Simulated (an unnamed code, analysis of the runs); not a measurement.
# From contact to tunnelling in a linear Ga chain, part 2 of 2

How fast does the current decay across a gap in a linear Ga chain?

unnamed code; DFT PBE, plane waves, PAW; relaxation of a chain's period (the session's first sound run).

So far, conductance of the junction (G₀): step 4 (the open system, stretch of the bond -0.2 Å, k-mesh 1×1×5) 1.97; step 5 (stretch of the bond 0.3 Å, k-mesh 1×1×4) 1.91; step 7 (stretch of the bond 0.7 Å, k-mesh 1×1×4) 1.46.

## (8) The open system, stretch of the bond 1.2 Å, k-mesh 1×1×4

The bond is now opened by 1.2 Å, the other bonds kept.

The cell differs from the one that the last finished run ended in (c 30.451 → 30.951 Å).

The input, input.yaml:

```yaml
crystal:
  lattice:
    - [7.5, 0.0, 0.0]
    - [0.0, 7.5, 0.0]
    - [0.0, 0.0, 30.9505527658]
  atoms:
    - { symbol: Ga, position: [0.5, 0.5, 0.0] }
    - { symbol: Ga, position: [0.5, 0.5, 0.073940652] }
    - { symbol: Ga, position: [0.5, 0.5, 0.147881304] }
    - { symbol: Ga, position: [0.5, 0.5, 0.221821957] }
    - { symbol: Ga, position: [0.5, 0.5, 0.295762609] }
    - { symbol: Ga, position: [0.5, 0.5, 0.369703261] }
    - { symbol: Ga, position: [0.5, 0.5, 0.482415434] }
    - { symbol: Ga, position: [0.5, 0.5, 0.556356087] }
    - { symbol: Ga, position: [0.5, 0.5, 0.630296739] }
    - { symbol: Ga, position: [0.5, 0.5, 0.704237391] }
    - { symbol: Ga, position: [0.5, 0.5, 0.778178043] }
    - { symbol: Ga, position: [0.5, 0.5, 0.852118696] }
    - { symbol: Ga, position: [0.5, 0.5, 0.926059348] }
kpoints:
  mp_grid: { grid: [1, 1, 4] }
scf:
  occupations: { method: fermi_dirac, width: 0.05 }
hamiltonian:
  xc: pbe
output:
  transmission:
    e_range: [-2, 2]
    de: 0.035
    kmesh: [1, 1]
    reduced_basis: true
    leads: [[12, 0]]
  dos: { projected: true, e_range: [-4, 3] }
  write_potential: true
  write_density: true
  volumetric_format: npy
```

Launch:

```
$ dft run input.yaml --threads 4 --pin off --max-ram 8192MiB --backend cpu --events-out ev --progress --plain --runs-dir out
```

Elapsed: 23 s, on 4 threads of Intel Xeon 6975P-C (Granite Rapids), shared host; peak memory 2.9 GiB.

The conductance is 0.538 G₀, with 2 channels a spin open in the lead. The conductance is 0.37 times that of the last run that gave one. The lead's Hamiltonian steps by 29.6 meV, which the program calls too much for a lead. The largest term of the program's error estimate is 8 %.

## (9) Transmission, stretch of the bond 1.8 Å, k-mesh 1×1×4

The bond is now opened by 1.8 Å, the other bonds kept.

The cell differs from the one that the last finished run ended in (c 30.951 → 31.551 Å).

The input, input.yaml:

```yaml
crystal:
  lattice:
    - [7.5, 0.0, 0.0]
    - [0.0, 7.5, 0.0]
    - [0.0, 0.0, 31.5505527658]
  atoms:
    - { symbol: Ga, position: [0.5, 0.5, 0.0] }
    - { symbol: Ga, position: [0.5, 0.5, 0.072534516] }
    - { symbol: Ga, position: [0.5, 0.5, 0.145069031] }
    - { symbol: Ga, position: [0.5, 0.5, 0.217603547] }
    - { symbol: Ga, position: [0.5, 0.5, 0.290138062] }
    - { symbol: Ga, position: [0.5, 0.5, 0.362672578] }
    - { symbol: Ga, position: [0.5, 0.5, 0.492258391] }
    - { symbol: Ga, position: [0.5, 0.5, 0.564792907] }
    - { symbol: Ga, position: [0.5, 0.5, 0.637327422] }
    - { symbol: Ga, position: [0.5, 0.5, 0.709861938] }
    - { symbol: Ga, position: [0.5, 0.5, 0.782396453] }
    - { symbol: Ga, position: [0.5, 0.5, 0.854930969] }
    - { symbol: Ga, position: [0.5, 0.5, 0.927465484] }
kpoints:
  mp_grid: { grid: [1, 1, 4] }
scf:
  occupations: { method: fermi_dirac, width: 0.05 }
hamiltonian:
  xc: pbe
output:
  transmission:
    e_range: [-2, 2]
    de: 0.035
    kmesh: [1, 1]
    reduced_basis: true
    leads: [[12, 0]]
  dos: { projected: true, e_range: [-4, 3] }
  write_potential: true
  write_density: true
  volumetric_format: npy
  elf: true
```

Elapsed: 24 s, on 4 threads; peak memory 3 GiB; 86 s of CPU time.

The conductance is 0.118 G₀, with 2 channels a spin open in the lead. The conductance is 0.22 times that of the last run that gave one. The lead's Hamiltonian steps by 32.4 meV, which the program calls too much for a lead. The largest term of the program's error estimate is 12 %.

## (10) Landauer integrals

This step: Landauer integrals over the computed T(E), interpolated linearly between its energies (analysis of the runs above).

This step gave:

| Item | Value |
| --- | --- |
| conductance at 300 K, interpolated from T(E) | 0.1178 G₀ |
| thermopower at 300 K | -10.46 μV/K |
| Lorenz number over L0 | 0.8705 |

T(E) held rigid; rough near sharp steps of T(E). The conductance at 300 K by shift of the leads' level:

```tsv
shift of the leads' level (eV)	conductance at 300 K (G₀)
-1.65	0.0541
-1.60	0.0493
-1.50	0.0339
-1.45	0.0223
-1.40	0.0101
-1.35	0.00262
-0.35	0.00526
-0.30	0.00991
-0.25	0.0182
-0.15	0.0537
-0.10	0.0796
-0.05	0.103
0.05	0.120
0.10	0.114
0.15	0.105
0.20	0.0949
0.30	0.0848
0.35	0.0887
0.40	0.0967
0.50	0.116
0.55	0.126
0.60	0.136
0.70	0.156
0.75	0.167
0.80	0.177
0.85	0.187
0.95	0.207
1.00	0.217
1.05	0.227
1.15	0.246
1.20	0.257
1.25	0.267
1.35	0.288
1.40	0.298
1.45	0.310
1.50	0.321
1.60	0.345
1.65	0.357
```

T(E) held rigid; rough near sharp steps of T(E). Thermopower at 300 K against shift of the leads' level:

```tsv
shift of the leads' level (eV)	thermopower at 300 K (μV/K)
-1.65	11.2
-1.60	16.8
-1.50	43.9
-1.45	78.4
-1.40	145
-1.35	260
-0.35	-105
-0.30	-95.5
-0.25	-90.1
-0.15	-64.5
-0.10	-46.0
-0.05	-27.1
0.05	2.22
0.10	10.1
0.15	13.5
0.20	13.1
0.30	-1.03
0.35	-10.1
0.40	-13.0
0.50	-12.5
0.55	-11.7
0.60	-11.0
0.70	-9.61
0.75	-8.99
0.80	-8.42
0.85	-7.90
0.95	-7.03
1.00	-6.67
1.05	-6.37
1.15	-5.92
1.20	-5.76
1.25	-5.64
1.35	-5.46
1.40	-5.40
1.45	-5.35
1.50	-5.31
1.60	-5.22
1.65	-5.17
```

The two levels move by half the bias each and T(E) is held rigid. The current from the zero-bias T(E) by bias:

```tsv
bias (V)	current from the zero-bias T(E) (μA)
0.000	0
0.100	0.897
0.200	1.71
0.300	2.39
0.400	2.94
0.500	3.39
0.600	3.78
0.700	4.14
0.800	4.51
0.900	4.91
1.000	5.34
1.100	5.81
1.200	6.32
1.300	6.86
1.400	7.45
1.500	8.07
1.600	8.74
1.700	9.44
1.800	10.2
1.900	11.0
2.000	11.8
```

The thermopower is -10.5 μV/K. The Lorenz ratio is 0.87, where the Wiedemann-Franz law gives 1. Moving the level by up to 0.1 eV either way gives -46 to 10 μV/K.

## (11) Transmission between the leads, stretch of the bond 2.5 Å, k-mesh 1×1×4

This step: DFT PBE, plane waves, PAW; transmission of a junction in a chain (unnamed code).

The bond is now opened by 2.5 Å, the other bonds kept.

The cell differs from the one that the last finished run ended in (c 31.551 → 32.251 Å).

The input, input.yaml:

```yaml
crystal:
  lattice:
    - [7.5, 0.0, 0.0]
    - [0.0, 7.5, 0.0]
    - [0.0, 0.0, 32.2505527658]
  atoms:
    - { symbol: Ga, position: [0.5, 0.5, 0.0] }
    - { symbol: Ga, position: [0.5, 0.5, 0.07096015] }
    - { symbol: Ga, position: [0.5, 0.5, 0.1419203] }
    - { symbol: Ga, position: [0.5, 0.5, 0.21288045] }
    - { symbol: Ga, position: [0.5, 0.5, 0.2838406] }
    - { symbol: Ga, position: [0.5, 0.5, 0.35480075] }
    - { symbol: Ga, position: [0.5, 0.5, 0.503278951] }
    - { symbol: Ga, position: [0.5, 0.5, 0.574239101] }
    - { symbol: Ga, position: [0.5, 0.5, 0.64519925] }
    - { symbol: Ga, position: [0.5, 0.5, 0.7161594] }
    - { symbol: Ga, position: [0.5, 0.5, 0.78711955] }
    - { symbol: Ga, position: [0.5, 0.5, 0.8580797] }
    - { symbol: Ga, position: [0.5, 0.5, 0.92903985] }
kpoints:
  mp_grid: { grid: [1, 1, 4] }
scf:
  occupations: { method: fermi_dirac, width: 0.05 }
hamiltonian:
  xc: pbe
output:
  transmission:
    e_range: [-2, 2]
    de: 0.035
    kmesh: [1, 1]
    reduced_basis: true
    leads: [[12, 0]]
  dos: { projected: true, e_range: [-4, 3] }
  write_potential: true
  write_density: true
  volumetric_format: npy
```

The job ended after 24 s (4 threads; peak memory 3 GiB).

Table of transmission, one spin by energy, zero at the Fermi level:

```tsv
energy (eV)	transmission, one spin
-2.000	0.0112
-1.790	0.0108
-1.615	0.00907
-1.405	0.00126
-1.195	0
-0.985	0
-0.810	0
-0.600	0
-0.390	4.1e-4
-0.215	0.00359
-0.005	0.0201
0.205	0.0155
0.415	0.0200
0.590	0.0307
0.800	0.0443
1.010	0.0585
1.185	0.0712
1.395	0.0886
1.605	0.110
1.815	0.135
```

The conductance is 0.0192 G₀, with 2 channels a spin open in the lead. The conductance is 0.16 times that of the last run that gave one. The lead's Hamiltonian steps by 33.4 meV, which the program calls too much for a lead. The largest term of the program's error estimate is 14 %.

## (12) Transmission between the leads, stretch of the bond 3.3 Å, k-mesh 1×1×4

The bond is now opened by 3.3 Å, the other bonds kept.

The cell differs from the one that the last finished run ended in (c 32.251 → 33.051 Å).

input.yaml, the sections that differ from step 11:

```yaml
crystal:
  lattice:
    - [7.5, 0.0, 0.0]
    - [0.0, 7.5, 0.0]
    - [0.0, 0.0, 33.0505527658]
  atoms:
    - { symbol: Ga, position: [0.5, 0.5, 0.0] }
    - { symbol: Ga, position: [0.5, 0.5, 0.069242535] }
    - { symbol: Ga, position: [0.5, 0.5, 0.13848507] }
    - { symbol: Ga, position: [0.5, 0.5, 0.207727605] }
    - { symbol: Ga, position: [0.5, 0.5, 0.27697014] }
    - { symbol: Ga, position: [0.5, 0.5, 0.346212675] }
    - { symbol: Ga, position: [0.5, 0.5, 0.515302255] }
    - { symbol: Ga, position: [0.5, 0.5, 0.58454479] }
    - { symbol: Ga, position: [0.5, 0.5, 0.653787325] }
    - { symbol: Ga, position: [0.5, 0.5, 0.72302986] }
    - { symbol: Ga, position: [0.5, 0.5, 0.792272395] }
    - { symbol: Ga, position: [0.5, 0.5, 0.86151493] }
    - { symbol: Ga, position: [0.5, 0.5, 0.930757465] }
# kpoints, scf, hamiltonian, output: as in step 11
```

Wall time 24 s (4 threads); peak memory 3.1 GiB; 87 s of CPU time.

Table of transmission, one spin by energy, zero at the Fermi level:

```tsv
energy (eV)	transmission, one spin
-2.000	0.00149
-1.790	0.00149
-1.615	0.00128
-1.405	1.7e-4
-1.195	0
-0.985	0
-0.810	0
-0.600	0
-0.390	4.8e-5
-0.215	4.4e-4
-0.005	0.00254
0.205	0.00205
0.415	0.00340
0.590	0.00600
0.800	0.00947
1.010	0.0134
1.185	0.0173
1.395	0.0231
1.605	0.0307
1.815	0.0412
```

The conductance is 0.00244 G₀, with 2 channels a spin open in the lead. The conductance is 0.13 times that of the last run that gave one. The lead's Hamiltonian steps by 33.6 meV, which the program calls too much for a lead. The largest term of the program's error estimate is 15 %.

## (13) Transmission between the leads, stretch of the bond 4.2 Å, k-mesh 1×1×4

The bond is now opened by 4.2 Å, the other bonds kept.

The cell differs from the one that the last finished run ended in (c 33.051 → 33.951 Å).

input.yaml, the sections that differ from step 12:

```yaml
crystal:
  lattice:
    - [7.5, 0.0, 0.0]
    - [0.0, 7.5, 0.0]
    - [0.0, 0.0, 33.9505527658]
  atoms:
    - { symbol: Ga, position: [0.5, 0.5, 0.0] }
    - { symbol: Ga, position: [0.5, 0.5, 0.067406975] }
    - { symbol: Ga, position: [0.5, 0.5, 0.13481395] }
    - { symbol: Ga, position: [0.5, 0.5, 0.202220925] }
    - { symbol: Ga, position: [0.5, 0.5, 0.2696279] }
    - { symbol: Ga, position: [0.5, 0.5, 0.337034875] }
    - { symbol: Ga, position: [0.5, 0.5, 0.528151176] }
    - { symbol: Ga, position: [0.5, 0.5, 0.59555815] }
    - { symbol: Ga, position: [0.5, 0.5, 0.662965125] }
    - { symbol: Ga, position: [0.5, 0.5, 0.7303721] }
    - { symbol: Ga, position: [0.5, 0.5, 0.797779075] }
    - { symbol: Ga, position: [0.5, 0.5, 0.86518605] }
    - { symbol: Ga, position: [0.5, 0.5, 0.932593025] }
# kpoints, scf, hamiltonian, output: as in step 12
```

The job ended after 26 s (4 threads; peak memory 3.2 GiB; 91 s of CPU time).

Table of transmission, one spin by energy, zero at the Fermi level:

```tsv
energy (eV)	transmission, one spin
-2.000	1.5e-4
-1.895	1.6e-4
-1.790	1.6e-4
-1.685	1.6e-4
-1.615	1.4e-4
-1.510	1.1e-4
-1.405	2.0e-5
-1.300	0
-1.195	0
-1.090	0
-0.985	0
-0.915	0
-0.810	0
-0.705	0
-0.600	0
-0.495	0
-0.390	4.4e-6
-0.285	1.6e-5
-0.215	4.1e-5
-0.110	1.4e-4
-0.005	2.5e-4
0.100	2.5e-4
0.205	2.1e-4
0.310	2.2e-4
0.415	5.0e-4
0.485	6.9e-4
0.590	0.00101
0.695	0.00136
0.800	0.00175
0.905	0.00218
1.010	0.00268
1.115	0.00325
1.185	0.00369
1.290	0.00443
1.395	0.00532
1.500	0.00640
1.605	0.00771
1.710	0.00932
1.815	0.0113
1.885	0.0130
```

The conductance is 2.4e-4 G₀, with 2 channels a spin open in the lead. The conductance is 0.099 times that of the last run that gave one. The lead's Hamiltonian steps by 33.6 meV, which the program calls too much for a lead. The largest term of the program's error estimate is 15 %.

## (14) The series together

Times are for 4 threads of Intel Xeon 6975P-C (Granite Rapids), shared host. Results by setting:

```tsv
no.	stretch of the bond (Å)	conductance at 300 K (G₀)	time	memory (GiB)
1	-0.2	1.965	21 s	2.8
2	0.3	1.911	23 s	2.9
3	0.7	1.459	23 s	2.9
4	1.2	0.5383	23 s	2.9
5	1.8	0.1183	24 s	3.0
6	2.5	0.01924	24 s	3.0
7	3.3	0.002443	24 s	3.1
8	4.2	2.41e-4	26 s	3.2
```

The runs together. The transmission by energy, zero at the Fermi level:

```tsv
energy (eV)	-0.2	0.3	1.2	1.8	3.3	4.2
-2.0000	0.999	0.982	0.277	0.0649	0.00149	1.5e-4
-1.7550	0.999	0.992	0.264	0.0606	0.00147	1.6e-4
-1.5100	0.793	0.997	0.186	0.0373	9.2e-4	1.1e-4
-1.2650	0	0	0	0	0	0
-0.9850	0	0	0	0	0	0
-0.7400	0	0	0	0	0	0
-0.4950	1.29	0	0	0	0	0
-0.2500	1.94	1.81	0.0903	0.0153	2.8e-4	2.6e-5
-0.0050	1.97	1.91	0.558	0.123	0.00254	2.5e-4
0.2400	2.36	2.00	0.399	0.0870	0.00194	2.0e-4
0.4850	2.75	2.51	0.442	0.113	0.00442	6.9e-4
0.7650	2.82	2.63	0.580	0.170	0.00886	0.00161
1.0100	2.85	2.68	0.690	0.219	0.0134	0.00268
1.2550	2.87	2.71	0.788	0.268	0.0191	0.00417
1.5000	2.89	2.74	0.886	0.321	0.0266	0.00640
1.7450	2.90	2.76	0.987	0.382	0.0373	0.00994
```

## (15) The trend

This step: exponential fit of the tunnelling conductance (analysis of the runs above).

A straight line through the logarithm tests for exponential decay.

Conductance of the junction against stretch of one bond:

```tsv
stretch of one bond (Å)	conductance of the junction (G₀)
1.800	0.118
2.500	0.0192
3.300	0.00244
4.200	2.4e-4
```

Least-squares line through the logarithm of the conductance of the junction (ln values against stretch of one bond). The fit:

```tsv
slope	intercept	r.m.s. residual	points
-2.582	2.508	0.003965	4
```

By hand, from the two widest gaps: β = ln(0.00244 / 2.4e-4) / 0.9 Å = 2.57 per Å. With G ∝ exp(−2κd), κ = 1.287 Å⁻¹, and a flat barrier of ħ²κ²/2m = 3.81 eV·Å² × κ² = 6.31 eV would give it.

## (16) A varied input: kpoints.mp_grid.shift = [0.0, 0.0, 0.5]

This step: DFT PBE, plane waves, PAW; transmission of a junction in a chain; changed: kpoints.mp_grid.shift = [0.0, 0.0, 0.5] (unnamed code).

The atoms of the transmission run (1.2 Å) are kept and the input is varied, to see whether the result depends on it.

input.yaml, the sections that differ from step 13:

```yaml
crystal:
  lattice:
    - [7.5, 0.0, 0.0]
    - [0.0, 7.5, 0.0]
    - [0.0, 0.0, 30.9505527658]
  atoms:
    - { symbol: Ga, position: [0.5, 0.5, 0.0] }
    - { symbol: Ga, position: [0.5, 0.5, 0.073940652] }
    - { symbol: Ga, position: [0.5, 0.5, 0.147881304] }
    - { symbol: Ga, position: [0.5, 0.5, 0.221821957] }
    - { symbol: Ga, position: [0.5, 0.5, 0.295762609] }
    - { symbol: Ga, position: [0.5, 0.5, 0.369703261] }
    - { symbol: Ga, position: [0.5, 0.5, 0.482415434] }
    - { symbol: Ga, position: [0.5, 0.5, 0.556356087] }
    - { symbol: Ga, position: [0.5, 0.5, 0.630296739] }
    - { symbol: Ga, position: [0.5, 0.5, 0.704237391] }
    - { symbol: Ga, position: [0.5, 0.5, 0.778178043] }
    - { symbol: Ga, position: [0.5, 0.5, 0.852118696] }
    - { symbol: Ga, position: [0.5, 0.5, 0.926059348] }
kpoints:
  mp_grid: { grid: [1, 1, 4], shift: [0.0, 0.0, 0.5] }
# scf, hamiltonian, output: as in step 13
```

The job ended after 23 s (4 threads; peak memory 2.2 GiB; 78 s of CPU time).

This step gave:

```
energy at zero smearing                                      : -49160.8616 eV
transmission at the energy nearest the Fermi level, one spin : 0.5553
step of the lead's Hamiltonian                               : 29.5 meV
conductance of the junction                                  : 0.5355 G₀
```

Transmission, one spin against energy, zero at the Fermi level:

```tsv
energy (eV)	transmission, one spin
-2.00	0.276
-1.90	0.274
-1.79	0.267
-1.69	0.253
-1.58	0.223
-1.48	0.157
-1.37	0
-1.23	0
-1.12	0
-1.02	0
-0.92	0
-0.81	0
-0.70	0
-0.60	0
-0.49	0
-0.39	0.0156
-0.28	0.0582
-0.18	0.201
-0.07	0.461
-0.01	0.555
0.03	0.560
0.07	0.543
0.17	0.452
0.28	0.378
0.38	0.392
0.48	0.440
0.59	0.492
0.69	0.545
0.80	0.596
0.91	0.644
1.01	0.689
1.11	0.732
1.22	0.773
1.36	0.828
1.47	0.871
1.57	0.914
1.68	0.957
1.78	1.00
1.89	1.04
1.99	1.08
```

It took 23 s against 23 s for the run it varies, and the conductance is 0.535 G₀ against 0.538 G₀.

Side by side:

```tsv
quantity	this run	the run it varies	difference
transmission at the energy nearest the Fermi level, one spin	0.55531	0.55830	-0.00299
conductance of the junction (G₀)	0.53547	0.53835	-0.00287
```

## (17) The same system on other settings

This step: DFT PBE, plane waves, PAW; transmission of a junction in a chain; changed: output.transmission.e_range = [0, 2], output.transmission.de = 0.1, output.transmission.reduced_basis = false (unnamed code).

Edit input.yaml of step 16 so:

```diff
@@ -20,3 +20,3 @@
 kpoints:
-  mp_grid: { grid: [1, 1, 4], shift: [0.0, 0.0, 0.5] }
+  mp_grid: { grid: [1, 1, 4] }
 scf:
@@ -27,6 +27,6 @@
   transmission:
-    e_range: [-2, 2]
-    de: 0.035
+    e_range: [0, 2]
+    de: 0.1
     kmesh: [1, 1]
-    reduced_basis: true
+    reduced_basis: false
     leads: [[12, 0]]
```

Wall time 51 s (4 threads); peak memory 2.9 GiB.

Numbers from this step:

- energy at zero smearing: -49160.8622 eV
- transmission at the energy nearest the Fermi level, one spin: 0.5604
- step of the lead's Hamiltonian: 29.6 meV

Table of transmission, one spin by energy, zero at the Fermi level:

```tsv
energy (eV)	transmission, one spin
0.000	0.560
0.100	0.518
0.200	0.428
0.300	0.367
0.400	0.402
0.500	0.449
0.600	0.498
0.700	0.548
0.800	0.597
0.900	0.643
1.000	0.686
1.100	0.727
1.200	0.766
1.300	0.806
1.400	0.845
1.500	0.886
1.600	0.927
1.700	0.968
1.800	1.01
1.900	1.05
2.000	1.09
```

It took 51 s against 23 s for the run it varies; the program gives no conductance for this window, step and temperature, so that result is lost.

The two runs compared:

```tsv
quantity	this run	the run it varies	difference
transmission at the energy nearest the Fermi level, one spin	0.56042	0.55830	0.00212
```

## (18) What came out

```yaml
conductance_bond_stretched_by_minus_0p2_a: 1.97 G₀
conductance_bond_stretched_by_0p3_a: 1.91 G₀
conductance_bond_stretched_by_0p7_a: 1.46 G₀
conductance_bond_stretched_by_1p2_a: 0.538 G₀
conductance_bond_stretched_by_1p8_a: 0.118 G₀
conductance_bond_stretched_by_2p5_a: 0.0192 G₀
conductance_bond_stretched_by_3p3_a: 0.00244 G₀
conductance_bond_stretched_by_4p2_a: 2.4e-4 G₀
mean_slope_of_ln_g_over_the_4_widest_gaps: 2.58 per Å, one decade in 0.89 Å
```

**Reading.** The conductance falls from 1.97 G₀ to 2.4e-4 G₀ as the bond goes from -0.2 to 4.2 Å of stretch. If the last points tunnel through a flat barrier, the slope of 2.58 per Å, fitted over the 4 widest gaps, answers to an apparent barrier of 6.3 eV; this is no work function, since the chain's confinement and orbital character enter. The other bonds were kept at the relaxed length, so the jump to contact of a real chain is absent. Transport is coherent and elastic here: the atoms are frozen, so scattering by vibrations plays no part. In 7 runs the program finds the step of the lead's Hamiltonian too large, so longer leads may change the transmission. One term of the program's error estimate for a conductance, of a junction or of the perfect wire, reaches 15 % in this session. A cell with an odd number of electrons ran without spin; a level of the scatterer near the Fermi level could split if spin were allowed. The lead's cell of one atom keeps the chain straight and evenly spaced; a zigzag or dimerised form may lie lower.

[Logs are printed without paths, hosts, clocks, repeated set-up lines and the standing remarks that a program may print on its own settings, such as how far it seeks lower states.]

[Hosts, paths, dates, database ids (printed as entryN), source tags and the programs' standing remarks are cut or masked in the printed files.]
